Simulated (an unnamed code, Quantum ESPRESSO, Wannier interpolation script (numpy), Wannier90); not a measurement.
# 1 ML V on Ir(111), fcc site, 1 substrate layers: anisotropy of the anomalous Hall effect, part 2 of 2

Aim: see how the Hall vector of 1 ML V on Ir(111), fcc site, 1 substrate layers follows the direction of the moments.

unnamed code; PBE, plane waves, spinors with spin–orbit coupling; Wannier interpolation.

So far. Step 4 (Interpolation on dense meshes): On the meshes from coarse to fine the spin Hall component z:xy at 100 K reads -0.446, -0.468 and -0.292 (hbar/e) e²/h. The last step changes it by about 60 %, so the sum is not converged. Step 5 (Self-consistent run, the unnamed code): The run ends ferromagnetic; some typed moments changed sign, turned or fell under 0.15 μB.

## (6) Wannier functions

Level of this step: PBE plane-wave DFT on spinors with spin-orbit coupling, norm-conserving fully relativistic potentials; Wannier functions (unnamed code).

The Wannier step is made anew for this run.

Trial orbitals: Ir 6s, Ir 6p, Ir 5d, V 4s, V 4p and V 3d (36 spinor functions). The windows are counted from the Fermi energy of the run before: outer to 38.0 eV above it, frozen to 3.0 eV.

File input.yaml:

```yaml
crystal:
  lattice:
    - [2.709068, 0.0, 0.0]
    - [-1.354534, 2.346121, 0.0]
    - [0.0, 0.0, 16.19412]
  atoms:
    - { symbol: Ir, position: [0.0, 0.0, 0.432256], spin: 1.0, spin_axis: [1.0, 0.0, 0.0] }
    - { symbol: V, position: [0.666667, 0.333333, 0.567744], spin: 1.5, spin_axis: [1.0, 0.0, 0.0] }
kpoints:
  mp_grid: { grid: [9, 9, 1] }
scf:
  occupations: { method: fermi_dirac, width: 0.05 }
  n_extra_bands: 24
  max_iter: 120
hamiltonian:
  xc: pbe
  pseudopotentials: { kind: nc_fr }
magnetization:
  noncollinear: true
  spin_orbit: true
basis:
  ecutwfc: 910.0
checkpoint:
  read: ck
  post_process_only: true
output:
  wannier:
    kmesh: [6, 6, 1]
    projections:
      - { species: Ir, l: s, shell: 6 }
      - { species: Ir, l: p, shell: 6 }
      - { species: Ir, l: d, shell: 5 }
      - { species: V, l: s, shell: 4 }
      - { species: V, l: p, shell: 4 }
      - { species: V, l: d, shell: 3 }
    seedname: w
    disentanglement:
      window: [-5.98, 40.46]
      frozen_window: [-5.98, 5.46]
      conv_tol: 1.0e-07
      mix: 1.0
    minimise: true
    conv_tol: 1.0e-05
    max_iter: 1500
    write_tb: true
    ahc: { kmesh: [18, 18, 1], sigma_tolerance_s_per_cm: 25.0 }
```

On the command line:

```bash
dft run input.yaml --threads 2 --pin off --max-ram 6144MiB --backend cpu --events-out ev --progress --plain --runs-dir out
```

Numbers of over 12 decimals in the logs are rounded to 6 here.

The log of the run:

```text
[...]
Ir: the file doesn't list 6p, so it is added from the neutral free atom
V: the file doesn't list 4p, so it is added from the neutral free atom
[...]
Crystal: 2 atoms, lattice volume = 102.927 Å³
Basis set: ecut = 910 eV, 6487 PW (Γ)
Bands: 54, of which v1, the nominal top of the filled ones, is band 30 counted from 1 (29 counted from 0)
Symmetry: 2 space group operations
[...]
--- Band table (eV; the first three rows and the last of 45) ---
  k-point 0: bands = [... 26 lower, 1.3233, 1.7838, 1.7908, 2.1587, 2.1595, 2.2316, 2.5899, 2.9266, ... 20 higher]
  k-point 1: bands = [... 26 lower, 0.8183, 1.3358, 1.6594, 1.8948, 2.1040, 2.2220, 2.6149, 2.9308, ... 20 higher]
  k-point 2: bands = [... 26 lower, 1.1332, 1.2817, 1.6376, 1.7864, 1.9567, 2.1893, 2.5666, 2.9229, ... 20 higher]
  k-point 44: bands = [... 26 lower, 1.0773, 1.6387, 1.8209, 2.6654, 3.1116, 3.4548, 3.7464, 3.9055, ... 20 higher]
[...]
[key lines of the parts left out:]
Magnetization: |M| = 1.2015 μB,  M = (+1.2015, -0.0000, -0.0000) μB
Free energy (F): -5145.903174 eV
Fermi energy:    2.455503 eV
```

Wall time 15 min (2 threads of Arm Neoverse V2, shared host); peak memory 2.6 GiB; 29 min of CPU time.

Numbers from this step:

- gauge-invariant spread: 29.51 Å²
- total spread: 34.13 Å²
- line searches of the spread: 69
- subspace iterations: 377
- mean miss of frozen states between mesh points: 0.008135 eV

The run warns that some states missed the solver's threshold; the test on the path below shows whether that reached the model.

## (7) Interpolation on dense meshes

The script again builds its own model from the overlaps and sums it.

File berry.in:

```
seed = w
model = projections
fermi_energy = 2.45550
temperature = 100
threads = 2
electrons = 14
moments = -0.058 0.000 0.000  0.897 -0.000 -0.000
meshes = 42 42 1  90 90 1  132 132 1
reduce_mesh = true
outer_window = -5.98 40.39
frozen_window = -5.98 5.46
subspace_iterations = 15
spread_steps = 150
start = atomic
broadening = 0.1
plane = -0.5 -0.5 -0.0  1 0 0  0 1 0
plane_points = 61
node_window = 0.2
node_mesh = 14
tight_binding_limit = true
bands_file = bands.tsv
path = 0 0 0  0.50000006 -7.55e-08 0  0.33333337 0.33333322 0  0 0 0
check_window = 1.5
```

On the command line:

```bash
python berry.py berry.in
```

The log of the run:

```text
Wannier interpolation of Berry-phase quantities

 bands 163, functions 36, k-points 36 (6 6 1), neighbours 8
 states in the outer window: 121 to 146; frozen: 20 to 26
 subspace: Omega_I = 30.9705 A^2 after 15 iterations; least singular value of the projections 5.98e-02; spread descent 150 steps; share on the trial orbitals 0.9622
 total spread 39.6076 A^2
   n      centre (A)                     spread (A^2)
   1   -0.2216   -0.4650    7.2897     1.1468
   2    0.2216   -0.4650    7.2897     1.1468
   3   -0.1523   -0.4042    6.1895     1.2951
   4    0.1523   -0.4042    6.1895     1.2951
   5    0.4338    0.0664    6.4994     1.2517
   6   -0.4338    0.0664    6.4994     1.2517
[...]
sums are averaged over 2 operations of the point group (0 with time reversal)
 Fermi level of the model for 14 electrons at 100 K: 2.4450 eV (-11 meV from the typed one)

 bands on the path within 1.5 eV of the Fermi level: miss against the run's own, r.m.s. 5.3 meV, largest 34 meV (888 levels)
 model ready after 16 s

 anomalous Hall conductivity at the Fermi level (S/cm)
   mesh            T = 0: yz          zx          xy    |  T: yz          zx          xy       seconds   points summed
   42   42    1        -72.1         0.0         0.0  |       -52.3         0.0         0.0       2.2      1764
   90   90    1        -53.0         0.0         0.0  |       -49.0         0.0         0.0       5.2      4320
  132  132    1        -20.0         0.0         0.0  |       -20.6         0.0         0.0      10.9      9108
 mesh 42 42 1: spin Hall z:xy x:yz y:zx    -579.0      11.4    -205.7; orbital    1614.2      13.6     275.7; Nernst  -0.187   0.000   0.000
 mesh 90 90 1: spin Hall z:xy x:yz y:zx    -565.6       9.9    -235.0; orbital    1672.3      22.3     377.6; Nernst  -0.141   0.000   0.000
 mesh 132 132 1: spin Hall z:xy x:yz y:zx    -346.0      16.9    -257.5; orbital    1695.9      26.4     509.5; Nernst  -0.059   0.000   0.000
 without the off-diagonal position elements, mesh 90 90 1, at T:       -46.6         0.0         0.0
 largest part removed by the averaging on the shifted mesh 42 42 1 (noise of model and mesh): ahc 112, shc 140, ohc 435

 at the Fermi level, T = 100 K: states below 14.002, density of states 2.135 /eV a cell
 anomalous Nernst conductivity yz zx xy (A/(m K)):    -0.059     0.000     0.000
 plasma energies xx yy zz (eV):    2.995    2.980    0.000
 spin moment of the model (muB):    1.221    0.000    0.000
 orbital moment about the atoms (muB):  -0.0092   0.0000   0.0000
 spin Hall conductivity ((hbar/e) S/cm); rows current, columns field
   x        17.9        0.0        0.0
             0.0     -342.2       16.9
             0.0        5.7        0.1
   y         0.0     -209.8      -18.3
          -263.4        0.0        0.0
          -257.5        0.0        0.0
   z         0.0     -346.0        1.0
           317.2        0.0        0.0
           -44.5        0.0        0.0
 orbital (atom-centred) Hall conductivity ((hbar/e) S/cm); rows current, columns field
   x        87.5        0.0        0.0
             0.0        9.9       26.4
             0.0     -586.0        4.5
   y         0.0     -125.9      -10.2
           -17.4        0.0        0.0
           509.5        0.0        0.0
   z         0.0     1695.9        1.4
         -1722.5        0.0        0.0
            81.5        0.0        0.0
 Berry curvature dipole D_ab:   0.0000  -0.1333   0.0167   0.1668   0.0000   0.0000   0.0000   0.0000   0.0000

[...]
curvature map on 61 x 61 points: largest |Omega| x y z (A^2)       51.1      128.8     1967.6

 touching points of neighbouring bands within 0.2 eV: 4 found (0 s; the search isn't exhaustive)
    k (fractional)              lower band  E-EF (eV)  Chern number
   0.0000  -0.4979   0.0000       12       0.164 line or unresolved
   0.0000  -0.3254   0.0000       14       0.072 line or unresolved
   0.0000   0.2741   0.0000       16       0.030 line or unresolved
   0.0001  -0.0404   0.0000       16      -0.010 line or unresolved

 done after 41 s
```

It took 41 s on 2 threads; peak memory 0.61 GiB; 65 s of CPU time.

The model follows the run's bands within 1.5 eV of the Fermi energy to 5.3 meV r.m.s. and 34 meV at worst, inside the 50 and 400 meV that were set as limits.

The magnetic point group allows no Hall current in the plane, so the Hall and Nernst sums vanish at every filling.

## (8) The runs together

```
                          run  Hall conductance, xy (e²/h)  miss along the path near the Fermi energy, r.m.s. (eV)
spin along (0.00, 0.00, 1.00)                       -0.096                                                 0.00525
spin along (1.00, 0.00, 0.00)                            0                                                 0.00533
```

## (9) What came out

* Hall conductance, xy, spin along (0.00, 0.00, 1.00): -0.096 e²/h, in doubt
* Hall conductance, xy, spin along (1.00, 0.00, 0.00): 0 e²/h

The sheet's Hall conductance is -0.096 e²/h with the spin along the normal and 0 e²/h with it in the plane, where the symmetry of this direction forbids it at every filling. In doubt for spin along (0.00, 0.00, 1.00): the Hall value (not converged in the mesh; on the coarsest mesh the averaging over the point group removed a part that isn't small against it) and the spin Hall value (not converged in the mesh; on the coarsest mesh the averaging over the point group removed a part that isn't small against it). The free energy is lowest for spin along (0.00, 0.00, 1.00), by 1.0 meV a cell; on these meshes that difference is a rough guide at best. Only the intrinsic part is computed; wherever there are carriers, scattering adds side-jump and skew parts of either sign. The typed pattern was not held in full, so the values belong to the state that it reached, which need be neither the lowest nor the measured one. The atoms were not relaxed.

[Logs and program files are shortened in this print: banners, set-up blocks, solver, clock and traceback lines can be left out without a mark of their own.]

[Logs are printed without paths, hosts, clocks, repeated set-up lines and the standing remarks that a program may print on its own settings, such as how far it seeks lower states.]

[Hosts, paths, dates, database ids (printed as entryN), source tags and the programs' standing remarks are cut or masked in the printed files.]

[Where a cell is said to come from a database of computed structures, the database is the Materials Project.]

[Lattice constants of own cells that a recipe calls measured were typed without a cited source.]

[This study's Quantum ESPRESSO runs used version 7.5.]
